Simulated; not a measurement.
# Si on K(110): change of the work function

Aim: the work function of K(110) at several coverages of Si (top site), and the dipole that each adsorbate carries.

Method: plane-wave DFT, PBE, built-in PAW.

**1. Set-up**

The cell holds 4 atoms: 4 K. Cell: a = 4.529 Å, b = 4.529 Å, c = 29.095 Å, α = 90.0°, β = 90.0°, γ = 70.5°. Vacuum lies along c.

**2. The clean slab**

The bare slab comes first, as the zero from which every change is counted. The two lowest layers are held at bulk places and the upper ones relax. The dipole correction removes the false field that a one-sided slab makes across the periodic vacuum, so each face gets a flat vacuum level of its own.

File input.yaml:

```yaml
crystal:
  lattice:
    - [3.6981684656, -2.615, 0.0]
    - [3.6981684656, 2.615, 0.0]
    - [0.0, 0.0, 29.0945053968]
  atoms:
    - { symbol: K, position: [0.0, 0.0, 0.3093367589] }
    - { symbol: K, position: [0.5, 0.5, 0.4364455863] }
    - { symbol: K, position: [0.0, 0.0, 0.5635544137] }
    - { symbol: K, position: [0.5, 0.5, 0.6906632411] }
kpoints:
  mp_grid: { grid: [7, 7, 1] }
hamiltonian:
  xc: pbe
scf:
  occupations: { method: fermi_dirac, width: 0.1 }
  convergence: { dr2_threshold: 1.0e-08 }
efield:
  axis: 3
  dipole_correction: true
  ramp_position: 0.97
  ramp_width: 0.06
relax:
  f_tol: 0.02
  max_steps: 60
  constraints: [{ sites: [0, 1] }]
output:
  write_potential: true
  write_density: true
  volumetric_format: npy
```

Run with:

```
> dft run input.yaml --threads 4 --pin off --max-ram 12288MiB --backend cpu --events-out ev --progress --plain --runs-dir out
```

Numbers of over 12 decimals in the logs are rounded to 6 here.

The program printed:

```text
Engine: dft, x86_64-unknown-linux-gnu
Pseudopotentials: kind: paw
Pseudopotential: K, paw, valence charge 9, recommended cutoff 420 eV (normal), K.paw
Functional definition: PBE
  parameter kappa = 0.804
  parameter beta = 0.066725
  exchange = pbe_x(kappa = kappa, mu = beta*pi^2/3)
  correlation = pbe_c(beta = beta)
Crystal: 4 atoms, lattice volume = 562.729 Å³
Basis set: ecut = 420 eV, 11073 PW (Γ), exchange–correlation on 64×64×400 points (8 copies of the dense FFT grid, shifted against one another)
Bands: 22, of which v1, the nominal top of the filled ones, is band 18 counted from 1 (17 counted from 0)
Symmetry: 4 space group operations
k-points: 16 of 49
Non-local potential: K, projectors of the file, l = 0: 3, l = 1: 2, l = 2: 2
PAW form: soft (Blöchl's): semilocal exchange-correlation on the pseudo side does not see the compensation charge
PAW one-centre angular grid: K, 110 points (default); XC on 64 Gauss nodes
Initial density: superposition of atomic densities (neutral atoms: chi_scale 0, normalization atom), corrected by the library's trained network
Initial wavefunctions: pseudopotential atomic-orbital guess
Functional: x = pbe(κ = 0.804, μ = 0.219515), c = pbe(β = 0.066725)
SCF iter   1: F=—  HF=-6150.939533 eV  |F-HF|=—  |Δ(HF+E_count)|=         —  Δρ=5.73e-4  dr2=9.53e-2  ethr=1.77e-3  p=0.000 e·Å  D=5.42e-15 V/Å  ΔV_dip=-0.00 eV  dr2_dipole=4.07e-11  V_vac-E_F(+/−)=2.59/2.59 eV  ⟨swp⟩=8.7  Hψ=1886  notcnv=0
efield: sawtooth ramp at fractional position 0.9700 (set: `efield.ramp_position`, or a place that a band, a saddle search or an elastic batch's reference lends), width 0.0600; the density the first Hamiltonian is built on has a dipole p = 0.000 e·Å; the dipole correction subtracts the counter field D = 5.42e-15 V/Å, which shifts the + side's vacuum level by -0.00 eV against the − side's; the planar-averaged density in the ramp window peaks in size at 9.4e-6 e/Å³
preconditioner: auto → LDOS  [metal: Δε(μ)=0.054 eV  Ē_g=1.737 eV  σ=0.100 eV  W_gap=0.13  n_scr=56 (ndim 8)  ℏωp=3.1 eV  f_vac=0.445  D(μ)=3.17/eV (n_scr^D=8)  β→1.0]
SCF iter   2: F=—  HF=-6150.934015 eV  |F-HF|=—  |Δ(HF+E_count)|=   5.52e-3  Δρ=2.34e-4  dr2=7.44e-4  ethr=2.65e-4  p=0.000 e·Å  D=1.44e-6 V/Å  ΔV_dip=-0.00 eV  dr2_dipole=1.02e-13  V_vac-E_F(+/−)=2.44/2.44 eV  ⟨swp⟩=1.1  Hψ=481  notcnv=0
SCF iter   3: F=—  HF=-6150.934114 eV  |F-HF|=—  |Δ(HF+E_count)|=   9.84e-5  Δρ=2.32e-4  dr2=3.70e-4  ethr=2.07e-6  p=0.000 e·Å  D=4.64e-7 V/Å  ΔV_dip=-0.00 eV  dr2_dipole=6.32e-13  V_vac-E_F(+/−)=2.42/2.42 eV  ⟨swp⟩=2.1  Hψ=603  notcnv=0
SCF iter   4: F=—  HF=-6150.934039 eV  |F-HF|=—  |Δ(HF+E_count)|=   7.46e-5  Δρ=5.36e-5  dr2=4.50e-5  ethr=1.03e-6  p=0.000 e·Å  D=3.42e-7 V/Å  ΔV_dip=-0.00 eV  dr2_dipole=3.78e-12  V_vac-E_F(+/−)=2.42/2.42 eV  ⟨swp⟩=2.0  Hψ=560  notcnv=0
SCF iter   5: F=—  HF=-6150.934049 eV  |F-HF|=—  |Δ(HF+E_count)|=   9.67e-6  Δρ=1.57e-5  dr2=2.42e-6  ethr=1.25e-7  p=0.000 e·Å  D=1.48e-7 V/Å  ΔV_dip=-0.00 eV  dr2_dipole=1.57e-13  V_vac-E_F(+/−)=2.42/2.42 eV  ⟨swp⟩=2.4  Hψ=559  notcnv=0
SCF iter   6: F=—  HF=-6150.933896 eV  |F-HF|=—  |Δ(HF+E_count)|=   1.53e-4  Δρ=2.98e-6  dr2=1.19e-7  ethr=6.73e-9  p=0.000 e·Å  D=1.09e-8 V/Å  ΔV_dip=-0.00 eV  dr2_dipole=9.92e-14  V_vac-E_F(+/−)=2.41/2.41 eV  ⟨swp⟩=2.0  Hψ=627  notcnv=0
SCF iter   7: F=—  HF=-6150.933896 eV  |F-HF|=—  |Δ(HF+E_count)|=   4.92e-8  Δρ=9.70e-7  dr2=1.85e-8  ethr=2.78e-11  p=-0.000 e·Å  D=-7.27e-9 V/Å  ΔV_dip=0.00 eV  dr2_dipole=1.04e-14  V_vac-E_F(+/−)=2.41/2.41 eV  ⟨swp⟩=9.3  Hψ=2354  notcnv=0
SCF iter   8: F=-6150.933896 eV  HF=-6150.933896 eV  |F-HF|=1.17e-10  |Δ(HF+E_count)|=   2.10e-9  Δρ=5.77e-7  dr2=2.38e-9  ethr=2.78e-11  p=-0.000 e·Å  D=-3.85e-9 V/Å  ΔV_dip=0.00 eV  dr2_dipole=3.16e-17  V_vac-E_F(+/−)=2.41/2.41 eV  ⟨swp⟩=8.2  Hψ=1987  notcnv=0
SCF 1 converged in 8 iterations: F = -6150.933896 eV  dr2 = 2.38e-9
  greatest PAW one-centre occupation: 0.988 electrons in one spin orbital (limit 2), on the K atom at site 3 (counted from 0), in its partial waves of l = 0
relax step   1: F+E_penalty+E_count = -6150.93389632 eV  Δ(F+E_penalty+E_count) = +0.000e0 eV  max|allowed force component| = 1.577e-2 eV/Å  Δτ_max = 0.0000 Å  (8 SCF iters, accepted)
NSCF: frozen V_eff on 16 k-points
the band table was solved once a step of the walk had ended and its energy, with any forces and stress, was formed, with the checks that follow a solve (2186 applications of the Hamiltonian). They found nothing against the state; the energy, forces and stress were not computed again (output.eigenvalues in the input reference)
WARN: The output density's exchange-correlation potential varies sharply where the density is thin. Do not read a vacuum level from v_tot or v_xc, or from such a field of the output density. On a cell that repeats whose density bears no net charge and no dipole along the vacuum's axis use v_es (v_loc + v_h of the components); under efield.dipole_correction with no amplitude use v_es + v_field, which holds any externa [...]
SCF converged after 8 iterations
Free energy (F): -6150.933896 eV
Harris-Foulkes:  -6150.933896 eV  (|F-HF|=1.17e-10)
Internal energy: -6150.831395 eV  (E = F + TS)
E sigma→0 (E₀):  -6150.882645 eV
Entropy (-TS):   -0.102502 eV (-25.625 meV/atom)
Fermi energy:    -0.178253 eV
Dipole field:    D = -0.000000 V/Å  (p = -0.000000 e·Å, saw-weighted, corrected)
Work function:   Φ+ = 2.4128 eV   Φ− = 2.4128 eV
Levels:          The Fermi level and band energies are counted from a zero that moves with the ramp; work functions are not
--- Per-component energies (eV) ---
  E_band       = -643.281197
  E_kinetic    = 1008.673442
  E_local      = -10485.271675  (includes V_loc(G=0)·N_el)
  E_nonlocal   = 51.843866
  E_hartree    = 4774.475743
  E_xc         = -534.811841
  E_vxc        = -651.865841  (∫ρ·V_xc dr)
  E_paw        = -3127.408028  (= ΣΔE_a)
  E_vpaw       = -115.611310  (= ΣTr[D̂ρ^β])
  E_aug_tail   = -0.000013  (compensation charges beyond the density's cutoff)
  E_efield     = 0.000000  (sawtooth field / dipole correction)
  E_vefield    = 0.000000  (∫n·V_field dr)
  E_ewald      = 2161.667112
  E_smearing   = -0.102502  (= −TS)
  E_closure    = -0.000000  (closes the sum)
  Σ components = -6150.933896   (vs F -6150.933896, Δ=0.00e0)
--- Forces (eV/Å), atoms counted from 1 ---
  atom   1  K      0.00000000     0.00000000    -0.00170699
  atom   2  K      0.00000000     0.00000000    -0.01576633
  atom   3  K     -0.00000000    -0.00000000     0.01576635
  atom   4  K     -0.00000000    -0.00000000     0.00170698
  max |Σ_I F_I| component: 3.50e-9 eV/Å
--- Band table (eV; the first three rows and the last of 16) ---
  k-point 0: bands = [... 14 lower, -15.7286, -15.7286, -2.2371, -1.8578, -1.2406, -0.4518, 0.4768, 1.0793]
  k-point 1: bands = [... 14 lower, -15.7331, -15.7315, -2.0448, -1.6693, -1.0570, -0.2729, 0.5939, 1.2294]
  k-point 2: bands = [... 14 lower, -15.7347, -15.7329, -1.4875, -1.1251, -0.5300, 0.2360, 0.9397, 1.4793]
  k-point 15: bands = [... 14 lower, -15.7564, -15.7377, 0.5372, 0.6568, 0.8613, 0.8950, 1.2200, 1.2479]
--- Relaxed structure (1 steps of the walk, 1 accepted, 0 SCFs on fresh bases) ---
  F+E_penalty+E_count = -6150.93389632 eV   max|allowed force component| = 1.577e-2 eV/Å
  atoms:
    - { symbol: K, position: [0.0, 0.0, 0.309337] }
    - { symbol: K, position: [0.5, 0.5, 0.436446] }
    - { symbol: K, position: [0.0, 0.0, 0.563554] }
    - { symbol: K, position: [0.5, 0.5, 0.690663] }
```

Elapsed: 10 s, on 4 threads of Intel Xeon Platinum 8259CL at 2.50GHz (Skylake/Cascade Lake), shared host; peak memory 0.86 GiB.

No atom moved by 0.005 Å in the relaxation.

This step gave:

```
energy at zero smearing   : -6150.8826 eV
work function, upper face : 2.413 eV
dipole along the normal   : -2.60e-8 e·Å
```

Running mean over 3.698 Å of the planar mean; the ramp of the sawtooth is left out. Table of electron's electrostatic potential energy less the Fermi level by z:

z (Å), electron's electrostatic potential energy less the Fermi level (eV) and a bar from the least value:
```
        4       2.40 ##############################
        5       2.34 #############################
        6       2.08 ###########################
        7       0.93 ################
        8      -0.58 ##
        9      -0.79 
       10      -0.71 #
       11      -0.66 #
       12      -0.66 #
       13      -0.68 #
       14      -0.68 #
       15      -0.68 #
       16      -0.68 #
       17      -0.66 #
       18      -0.66 #
       19      -0.70 #
       20      -0.78 
       21      -0.63 #
       22       0.74 ##############
       23       2.03 ###########################
       24       2.32 #############################
       25       2.39 ##############################
```

The work function of the upper face is 2.41 eV.

[end of part 1 of 5]

[Logs are printed without paths, hosts, clocks, repeated set-up lines and the standing remarks that a program may print on its own settings, such as how far it seeks lower states.]

[Hosts, paths, dates, database ids (printed as entryN), source tags and the programs' standing remarks are cut or masked in the printed files.]

[Maps of the electrostatic potential energy from the program leave out the sawtooth potential of an applied field or a dipole correction, so their vacuum need not be flat; planar profiles and work functions include it.]
